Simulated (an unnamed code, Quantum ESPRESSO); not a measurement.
# Ba(100), 5 layers: capacitance across a vacuum gap, part 3 of 6

Aim: potential against charge for Ba(100), 5 layers facing a metal electrode, and the capacitance that follows.

Quantum ESPRESSO 7.5; plane-wave DFT, PBE, GBRV ultrasoft pseudopotentials; geometry by the unnamed code with PAW datasets.

So far. Step 3 (SCF with pw.x: charge -0.0756 e): Inside the slab this potential holds the local part of the pseudopotentials, which can be repulsive at the nuclei; only its value in the vacuum has a meaning of its own. Step 3 (SCF with pw.x: charge -0.0756 e): Gauss's law asks for a slope of 180.95 q/A = -0.543 eV/Å in the gap; the run gives -0.531.

## (4) SCF with pw.x: charge -0.0378 e

The charge is stepped; where the run before has converged, its density is the start.

q1.in

```
&control
  prefix = 'q1'
  outdir = './out'
  pseudo_dir = './pseudo'
  calculation = 'scf'
  tprnfor = .true.
/
&system
  ibrav = 0
  nat = 5
  ntyp = 1
  ecutwfc = 40
  ecutrho = 200
  occupations = 'smearing'
  smearing = 'mv'
  degauss = 0.02
  assume_isolated = 'esm'
  esm_bc = 'bc3'
  tot_charge = -0.0378
/
&electrons
  conv_thr = 1e-08
  mixing_beta = 0.4
  electron_maxstep = 120
  mixing_mode = 'local-TF'
  startingpot = 'file'
/
ATOMIC_SPECIES
  Ba  137.3270  ba_pbe_v1.uspp.F.UPF
CELL_PARAMETERS angstrom
  5.02000000000000 0.00000000000000 0.00000000000000
  0.00000000000000 5.02000000000000 0.00000000000000
  0.00000000000000 0.00000000000000 25.04000000000000
ATOMIC_POSITIONS crystal
  Ba  0.000000000000 0.000000000000 -0.141506077366
  Ba  0.500000000000 0.500000000000 -0.041266460766
  Ba  0.000000000000 0.000000000000 0.058973155834
  Ba  0.500000000000 0.500000000000 0.156875453567
  Ba  0.000000000000 0.000000000000 0.261314384075
K_POINTS automatic
  6 6 1 0 0 0
```

Started as:

```sh
$ cp -r out/q0.save out/q1.save
$ OMP_NUM_THREADS=1 mpirun -n 4 pw.x -nk 2 -in q1.in > q1.out
```

The log of the run:

```text
[banner, memory and clock lines left out]
Program PWSCF v.7.5 starts
[...]
Message from routine setup:
[...]
number of electrons       =        50.04
     number of Kohn-Sham states=           30
     kinetic-energy cutoff     =      40.0000  Ry
     charge density cutoff     =     200.0000  Ry
[...]
number of k points=    10  Marzari-Vanderbilt smearing, width (Ry)=  0.0200
[...]
Dense  grid:   203501 G-vectors     FFT dimensions: (  45,  45, 216)
[...]
The initial density is read from file :
[...]
negative rho (up, down):  4.458E-01 0.000E+00
     Starting wfcs are   65 randomized atomic wfcs
[...]
negative rho (up, down):  4.454E-01 0.000E+00
[...]
estimated scf accuracy    <       4.24305364 Ry
[...]
negative rho (up, down):  4.461E-01 0.000E+00
[...]
estimated scf accuracy    <       0.45503944 Ry
[...]
negative rho (up, down):  4.473E-01 0.000E+00
[...]
estimated scf accuracy    <       0.17731900 Ry
[...]
negative rho (up, down):  4.459E-01 0.000E+00
[...]
estimated scf accuracy    <       1.13445930 Ry
[...]
negative rho (up, down):  4.460E-01 0.000E+00
[...]
estimated scf accuracy    <       0.02048977 Ry
[...]
negative rho (up, down):  4.463E-01 0.000E+00
[...]
estimated scf accuracy    <       0.04138376 Ry
[...]
negative rho (up, down):  4.465E-01 0.000E+00
[...]
estimated scf accuracy    <       0.01568130 Ry
[...]
negative rho (up, down):  4.464E-01 0.000E+00
[...]
estimated scf accuracy    <       0.02049597 Ry
[...]
negative rho (up, down):  4.465E-01 0.000E+00
[...]
estimated scf accuracy    <       0.00291393 Ry
[...]
negative rho (up, down):  4.462E-01 0.000E+00
[...]
estimated scf accuracy    <       0.00636234 Ry
[...]
negative rho (up, down):  4.462E-01 0.000E+00
[...]
estimated scf accuracy    <       0.01093975 Ry
[...]
negative rho (up, down):  4.461E-01 0.000E+00
[...]
estimated scf accuracy    <       0.00399221 Ry
[...]
negative rho (up, down):  4.462E-01 0.000E+00
[...]
estimated scf accuracy    <       0.00035839 Ry
[...]
negative rho (up, down):  4.462E-01 0.000E+00
[...]
estimated scf accuracy    <       0.00052365 Ry
[...]
negative rho (up, down):  4.461E-01 0.000E+00
[...]
estimated scf accuracy    <       0.00034722 Ry
[...]
negative rho (up, down):  4.458E-01 0.000E+00
[...]
estimated scf accuracy    <       0.00025524 Ry
[...]
negative rho (up, down):  4.460E-01 0.000E+00
[...]
estimated scf accuracy    <       0.00012685 Ry
[...]
negative rho (up, down):  4.461E-01 0.000E+00
[...]
estimated scf accuracy    <       0.00016099 Ry
[...]
negative rho (up, down):  4.461E-01 0.000E+00
[...]
estimated scf accuracy    <       0.00006006 Ry
[...]
negative rho (up, down):  4.461E-01 0.000E+00
[...]
estimated scf accuracy    <       0.00001474 Ry
[...]
negative rho (up, down):  4.461E-01 0.000E+00
[...]
estimated scf accuracy    <       0.00000945 Ry
[...]
negative rho (up, down):  4.461E-01 0.000E+00
[...]
estimated scf accuracy    <       0.00001219 Ry
[...]
negative rho (up, down):  4.461E-01 0.000E+00
[...]
estimated scf accuracy    <       0.00000885 Ry
[...]
negative rho (up, down):  4.461E-01 0.000E+00
[...]
estimated scf accuracy    <       0.00000924 Ry
[...]
negative rho (up, down):  4.461E-01 0.000E+00
[...]
estimated scf accuracy    <       0.00001314 Ry
[...]
negative rho (up, down):  4.461E-01 0.000E+00
[...]
estimated scf accuracy    <       0.00000580 Ry
[...]
negative rho (up, down):  4.461E-01 0.000E+00
[...]
estimated scf accuracy    <       0.00000126 Ry
[...]
negative rho (up, down):  4.461E-01 0.000E+00
[...]
estimated scf accuracy    <       0.00000207 Ry
[...]
negative rho (up, down):  4.461E-01 0.000E+00
[...]
estimated scf accuracy    <       0.00000125 Ry
[...]
negative rho (up, down):  4.461E-01 0.000E+00
[...]
estimated scf accuracy    <       0.00000080 Ry
[...]
negative rho (up, down):  4.461E-01 0.000E+00
[...]
estimated scf accuracy    <       0.00000080 Ry
[...]
negative rho (up, down):  4.461E-01 0.000E+00
[...]
estimated scf accuracy    <       0.00000032 Ry
[...]
negative rho (up, down):  4.461E-01 0.000E+00
[...]
estimated scf accuracy    <       0.00000031 Ry
[...]
negative rho (up, down):  4.461E-01 0.000E+00
[...]
estimated scf accuracy    <       0.00000020 Ry
[...]
negative rho (up, down):  4.461E-01 0.000E+00
[...]
estimated scf accuracy    <       0.00000008 Ry
[...]
negative rho (up, down):  4.461E-01 0.000E+00
[...]
estimated scf accuracy    <       0.00000005 Ry
[...]
negative rho (up, down):  4.461E-01 0.000E+00
[...]
estimated scf accuracy    <       0.00000004 Ry
[...]
negative rho (up, down):  4.461E-01 0.000E+00
[...]
estimated scf accuracy    <       0.00000001 Ry
[...]
negative rho (up, down):  4.461E-01 0.000E+00
[...]
the Fermi energy is    -1.4988 ev
!    total energy              =    -351.32671622 Ry
     estimated scf accuracy    <          4.8E-09 Ry
     smearing contrib. (-TS)   =      -0.00083299 Ry
     internal energy E=F+TS    =    -351.32588322 Ry
[...]
one-electron contribution =  -11907.55664808 Ry
     hartree contribution      =    5950.47247549 Ry
     xc contribution           =    -137.87160581 Ry
     ewald contribution        =    5743.62989518 Ry
     convergence has been achieved in  39 iterations
     negative rho (up, down):  4.461E-01 0.000E+00
[...]
Total force =     0.005715     Total SCF correction =     0.000220
[...]
```

Read from the output:

- Fermi energy: -1.499 eV
- slope of the potential below: -0.003707 eV/Å
- vacuum line at the lower end of the cell, over the Fermi level: 2.378 eV
- slope of the potential above: -0.2659 eV/Å
- vacuum line at the upper end of the cell, over the Fermi level: 1.500 eV

The electrode's potential over the Fermi level goes from 0.770 to 1.500 eV, the far face's from 2.400 to 2.378 eV.

## (5) SCF with pw.x

q2.in is the input of step 4 with these lines changed:

```diff
@@ -1,3 +1,3 @@
 &control
-  prefix = 'q1'
+  prefix = 'q2'
   outdir = './out'
@@ -18,3 +18,3 @@
   esm_bc = 'bc3'
-  tot_charge = -0.0378
+  tot_charge = 0.0
 /
```

Started as:

```sh
$ cp -r out/q1.save out/q2.save
$ OMP_NUM_THREADS=1 mpirun -n 4 pw.x -nk 2 -in q2.in > q2.out
```

The log of the run:

```text
[banner, memory and clock lines left out]
Program PWSCF v.7.5 starts
[...]
Message from routine setup:
[...]
number of electrons       =        50.00
     number of Kohn-Sham states=           30
     kinetic-energy cutoff     =      40.0000  Ry
     charge density cutoff     =     200.0000  Ry
[...]
number of k points=    10  Marzari-Vanderbilt smearing, width (Ry)=  0.0200
[...]
Dense  grid:   203501 G-vectors     FFT dimensions: (  45,  45, 216)
[...]
The initial density is read from file :
[...]
negative rho (up, down):  4.458E-01 0.000E+00
     Starting wfcs are   65 randomized atomic wfcs
[...]
negative rho (up, down):  4.455E-01 0.000E+00
[...]
estimated scf accuracy    <       4.20170825 Ry
[...]
negative rho (up, down):  4.461E-01 0.000E+00
[...]
estimated scf accuracy    <       0.46588123 Ry
[...]
negative rho (up, down):  4.472E-01 0.000E+00
[...]
estimated scf accuracy    <       0.15945733 Ry
[...]
negative rho (up, down):  4.461E-01 0.000E+00
[...]
estimated scf accuracy    <       0.20077531 Ry
[...]
negative rho (up, down):  4.449E-01 0.000E+00
[...]
estimated scf accuracy    <       0.14616937 Ry
[...]
negative rho (up, down):  4.448E-01 0.000E+00
[...]
estimated scf accuracy    <       0.13470383 Ry
[...]
negative rho (up, down):  4.449E-01 0.000E+00
[...]
estimated scf accuracy    <       0.12513572 Ry
[...]
negative rho (up, down):  4.450E-01 0.000E+00
[...]
estimated scf accuracy    <       0.03486448 Ry
[...]
negative rho (up, down):  4.453E-01 0.000E+00
[...]
estimated scf accuracy    <       0.02103982 Ry
[...]
negative rho (up, down):  4.455E-01 0.000E+00
[...]
estimated scf accuracy    <       0.05972524 Ry
[...]
negative rho (up, down):  4.458E-01 0.000E+00
[...]
estimated scf accuracy    <       0.00749036 Ry
[...]
negative rho (up, down):  4.458E-01 0.000E+00
[...]
estimated scf accuracy    <       0.06902075 Ry
[...]
negative rho (up, down):  4.460E-01 0.000E+00
[...]
estimated scf accuracy    <       0.00000776 Ry
[...]
negative rho (up, down):  4.461E-01 0.000E+00
[...]
estimated scf accuracy    <       0.00001685 Ry
[...]
negative rho (up, down):  4.461E-01 0.000E+00
[...]
estimated scf accuracy    <       0.00000977 Ry
[...]
negative rho (up, down):  4.461E-01 0.000E+00
[...]
estimated scf accuracy    <       0.00000569 Ry
[...]
negative rho (up, down):  4.461E-01 0.000E+00
[...]
estimated scf accuracy    <       0.00000438 Ry
[...]
negative rho (up, down):  4.461E-01 0.000E+00
[...]
estimated scf accuracy    <       0.00000026 Ry
[...]
negative rho (up, down):  4.461E-01 0.000E+00
[...]
estimated scf accuracy    <       0.00000160 Ry
[...]
negative rho (up, down):  4.461E-01 0.000E+00
[...]
estimated scf accuracy    <       0.00000013 Ry
[...]
negative rho (up, down):  4.461E-01 0.000E+00
[...]
estimated scf accuracy    <       0.00000006 Ry
[...]
negative rho (up, down):  4.461E-01 0.000E+00
[...]
the Fermi energy is    -2.3519 ev
!    total energy              =    -351.31931989 Ry
     estimated scf accuracy    <          9.1E-09 Ry
     smearing contrib. (-TS)   =      -0.00075473 Ry
     internal energy E=F+TS    =    -351.31856516 Ry
[...]
one-electron contribution =  -11904.42676989 Ry
     hartree contribution      =    5947.34274457 Ry
     xc contribution           =    -137.86443501 Ry
     ewald contribution        =    5743.62989518 Ry
     convergence has been achieved in  52 iterations
     negative rho (up, down):  4.461E-01 0.000E+00
[...]
Total force =     0.005695     Total SCF correction =     0.000216
[...]
```

This step gave:

| Item | Value |
| --- | --- |
| Fermi energy | -2.352 eV |
| vacuum line at the lower end of the cell, over the Fermi level | 2.373 eV |
| slope of the potential above | 0.002810 eV/Å |
| vacuum line at the upper end of the cell, over the Fermi level | 2.353 eV |

The run needed 52 iterations to bring the estimated error under 1e-08 Ry.

The electrode's potential over the Fermi level goes from 1.500 to 2.353 eV, the far face's from 2.378 to 2.373 eV.

## (6) Self-consistent run: charge 0.0378 e

q3.in is the input of step 5 with these lines changed:

```diff
@@ -1,3 +1,3 @@
 &control
-  prefix = 'q2'
+  prefix = 'q3'
   outdir = './out'
@@ -18,3 +18,3 @@
   esm_bc = 'bc3'
-  tot_charge = 0.0
+  tot_charge = 0.0378
 /
```

Started as:

```sh
$ cp -r out/q2.save out/q3.save
$ OMP_NUM_THREADS=1 mpirun -n 4 pw.x -nk 2 -in q3.in > q3.out
```

The log of the run:

```text
[banner, memory and clock lines left out]
Program PWSCF v.7.5 starts
[...]
Message from routine setup:
[...]
number of electrons       =        49.96
     number of Kohn-Sham states=           30
     kinetic-energy cutoff     =      40.0000  Ry
     charge density cutoff     =     200.0000  Ry
[...]
number of k points=    10  Marzari-Vanderbilt smearing, width (Ry)=  0.0200
[...]
Dense  grid:   203501 G-vectors     FFT dimensions: (  45,  45, 216)
[...]
The initial density is read from file :
[...]
negative rho (up, down):  4.458E-01 0.000E+00
     Starting wfcs are   65 randomized atomic wfcs
[...]
negative rho (up, down):  4.455E-01 0.000E+00
[...]
estimated scf accuracy    <       4.14928876 Ry
[...]
negative rho (up, down):  4.460E-01 0.000E+00
[...]
estimated scf accuracy    <       0.46782654 Ry
[...]
negative rho (up, down):  4.468E-01 0.000E+00
[...]
estimated scf accuracy    <       0.14388254 Ry
[...]
negative rho (up, down):  4.462E-01 0.000E+00
[...]
estimated scf accuracy    <       0.10284603 Ry
[...]
negative rho (up, down):  4.446E-01 0.000E+00
[...]
estimated scf accuracy    <       0.12818984 Ry
[...]
negative rho (up, down):  4.444E-01 0.000E+00
[...]
estimated scf accuracy    <       0.05549874 Ry
[...]
negative rho (up, down):  4.455E-01 0.000E+00
[...]
estimated scf accuracy    <       0.01544157 Ry
[...]
negative rho (up, down):  4.458E-01 0.000E+00
[...]
estimated scf accuracy    <       0.07764621 Ry
[...]
negative rho (up, down):  4.461E-01 0.000E+00
[...]
estimated scf accuracy    <       0.01154729 Ry
[...]
negative rho (up, down):  4.466E-01 0.000E+00
[...]
estimated scf accuracy    <       0.00942890 Ry
[...]
negative rho (up, down):  4.466E-01 0.000E+00
[...]
estimated scf accuracy    <       0.06499497 Ry
[...]
negative rho (up, down):  4.465E-01 0.000E+00
[...]
estimated scf accuracy    <       0.05694803 Ry
[...]
negative rho (up, down):  4.461E-01 0.000E+00
[...]
estimated scf accuracy    <       0.00000115 Ry
[...]
negative rho (up, down):  4.461E-01 0.000E+00
[...]
estimated scf accuracy    <       0.00000151 Ry
[...]
negative rho (up, down):  4.461E-01 0.000E+00
[...]
estimated scf accuracy    <       0.00000152 Ry
[...]
negative rho (up, down):  4.461E-01 0.000E+00
[...]
estimated scf accuracy    <       0.00000024 Ry
[...]
negative rho (up, down):  4.461E-01 0.000E+00
[...]
estimated scf accuracy    <       0.00000023 Ry
[...]
negative rho (up, down):  4.461E-01 0.000E+00
[...]
estimated scf accuracy    <       0.00000024 Ry
[...]
negative rho (up, down):  4.461E-01 0.000E+00
[...]
estimated scf accuracy    <       0.00000005 Ry
[...]
negative rho (up, down):  4.461E-01 0.000E+00
[...]
estimated scf accuracy    <       0.00000002 Ry
[...]
negative rho (up, down):  4.461E-01 0.000E+00
[...]
estimated scf accuracy    <       0.00000001 Ry
[...]
negative rho (up, down):  4.461E-01 0.000E+00
[...]
the Fermi energy is    -3.2951 ev
!    total energy              =    -351.31053558 Ry
     estimated scf accuracy    <          9.7E-09 Ry
     smearing contrib. (-TS)   =      -0.00068261 Ry
     internal energy E=F+TS    =    -351.30985298 Ry
[...]
one-electron contribution =  -11900.95112816 Ry
     hartree contribution      =    5943.86777629 Ry
     xc contribution           =    -137.85639628 Ry
     ewald contribution        =    5743.62989518 Ry
     convergence has been achieved in  62 iterations
     negative rho (up, down):  4.461E-01 0.000E+00
[...]
Total force =     0.005813     Total SCF correction =     0.000256
[...]
```

Numbers from this step:

```
Fermi energy                                                   : -3.295 eV
vacuum line at the lower end of the cell, over the Fermi level : 2.366 eV
slope of the potential above                                   : 0.2731 eV/Å
vacuum line at the upper end of the cell, over the Fermi level : 3.296 eV
```

The electrode's potential over the Fermi level goes from 2.353 to 3.296 eV, the far face's from 2.373 to 2.366 eV.

## (7) Self-consistent run: charge 0.0756 e

q4.in is the input of step 6 with these lines changed:

```diff
@@ -1,3 +1,3 @@
 &control
-  prefix = 'q3'
+  prefix = 'q4'
   outdir = './out'
@@ -18,3 +18,3 @@
   esm_bc = 'bc3'
-  tot_charge = 0.0378
+  tot_charge = 0.0756
 /
```

Started as:

```sh
$ cp -r out/q3.save out/q4.save
$ OMP_NUM_THREADS=1 mpirun -n 4 pw.x -nk 2 -in q4.in > q4.out
```

The log of the run:

```text
[banner, memory and clock lines left out]
Program PWSCF v.7.5 starts
[...]
Message from routine setup:
[...]
number of electrons       =        49.92
     number of Kohn-Sham states=           30
     kinetic-energy cutoff     =      40.0000  Ry
     charge density cutoff     =     200.0000  Ry
[...]
number of k points=    10  Marzari-Vanderbilt smearing, width (Ry)=  0.0200
[...]
Dense  grid:   203501 G-vectors     FFT dimensions: (  45,  45, 216)
[...]
The initial density is read from file :
[...]
negative rho (up, down):  4.458E-01 0.000E+00
     Starting wfcs are   65 randomized atomic wfcs
[...]
negative rho (up, down):  4.454E-01 0.000E+00
[...]
estimated scf accuracy    <       4.12864812 Ry
[...]
negative rho (up, down):  4.462E-01 0.000E+00
[...]
estimated scf accuracy    <       0.47547827 Ry
[...]
negative rho (up, down):  4.471E-01 0.000E+00
[...]
estimated scf accuracy    <       0.13421694 Ry
[...]
negative rho (up, down):  4.467E-01 0.000E+00
[...]
estimated scf accuracy    <       0.07865531 Ry
[...]
negative rho (up, down):  4.458E-01 0.000E+00
[...]
estimated scf accuracy    <       4.01958534 Ry
[...]
negative rho (up, down):  4.460E-01 0.000E+00
[...]
estimated scf accuracy    <       0.01965275 Ry
[...]
negative rho (up, down):  4.458E-01 0.000E+00
[...]
estimated scf accuracy    <       0.06175252 Ry
[...]
negative rho (up, down):  4.457E-01 0.000E+00
[...]
estimated scf accuracy    <       0.23155560 Ry
[...]
negative rho (up, down):  4.454E-01 0.000E+00
[...]
estimated scf accuracy    <       0.05641652 Ry
[...]
negative rho (up, down):  4.452E-01 0.000E+00
[...]
estimated scf accuracy    <       0.27745830 Ry
[...]
negative rho (up, down):  4.452E-01 0.000E+00
[...]
estimated scf accuracy    <       0.33072838 Ry
[...]
negative rho (up, down):  4.452E-01 0.000E+00
[...]
estimated scf accuracy    <       0.24650272 Ry
[...]
negative rho (up, down):  4.461E-01 0.000E+00
[...]
estimated scf accuracy    <       0.00000110 Ry
[...]
negative rho (up, down):  4.461E-01 0.000E+00
[...]
estimated scf accuracy    <       0.00000069 Ry
[...]
negative rho (up, down):  4.461E-01 0.000E+00
[...]
estimated scf accuracy    <       0.00000029 Ry
[...]
negative rho (up, down):  4.461E-01 0.000E+00
[...]
estimated scf accuracy    <       0.00000022 Ry
[...]
negative rho (up, down):  4.461E-01 0.000E+00
[...]
estimated scf accuracy    <       0.00000007 Ry
[...]
negative rho (up, down):  4.461E-01 0.000E+00
[...]
estimated scf accuracy    <       0.00000003 Ry
[...]
negative rho (up, down):  4.461E-01 0.000E+00
[...]
estimated scf accuracy    <       0.00000002 Ry
[...]
negative rho (up, down):  4.461E-01 0.000E+00
[...]
estimated scf accuracy    <       0.00000003 Ry
[...]
negative rho (up, down):  4.461E-01 0.000E+00
[...]
estimated scf accuracy    <       0.00000003 Ry
[...]
negative rho (up, down):  4.461E-01 0.000E+00
[...]
the Fermi energy is    -4.3123 ev
!    total energy              =    -351.29953966 Ry
     estimated scf accuracy    <          4.7E-09 Ry
     smearing contrib. (-TS)   =      -0.00063494 Ry
     internal energy E=F+TS    =    -351.29890472 Ry
[...]
one-electron contribution =  -11897.22368329 Ry
     hartree contribution      =    5940.14251342 Ry
     xc contribution           =    -137.84763002 Ry
     ewald contribution        =    5743.62989518 Ry
     convergence has been achieved in  46 iterations
     negative rho (up, down):  4.461E-01 0.000E+00
[...]
Total force =     0.005958     Total SCF correction =     0.000175
[...]
```

Read from the output:

```
Fermi energy                                                   : -4.312 eV
vacuum line at the lower end of the cell, over the Fermi level : 2.368 eV
slope of the potential above                                   : 0.5443 eV/Å
vacuum line at the upper end of the cell, over the Fermi level : 4.313 eV
```

The electrode's potential over the Fermi level goes from 3.296 to 4.313 eV, the far face's from 2.366 to 2.368 eV.

(Continued in part 4 of 6.)

[Logs are printed without paths, hosts, clocks, repeated set-up lines and the standing remarks that a program may print on its own settings, such as how far it seeks lower states.]

[Hosts, paths, dates, database ids (printed as entryN), source tags and the programs' standing remarks are cut or masked in the printed files.]

[Maps of the electrostatic potential energy from the unnamed code leave out the sawtooth potential of an applied field or a dipole correction, so their vacuum need not be flat; planar profiles and work functions include it.]
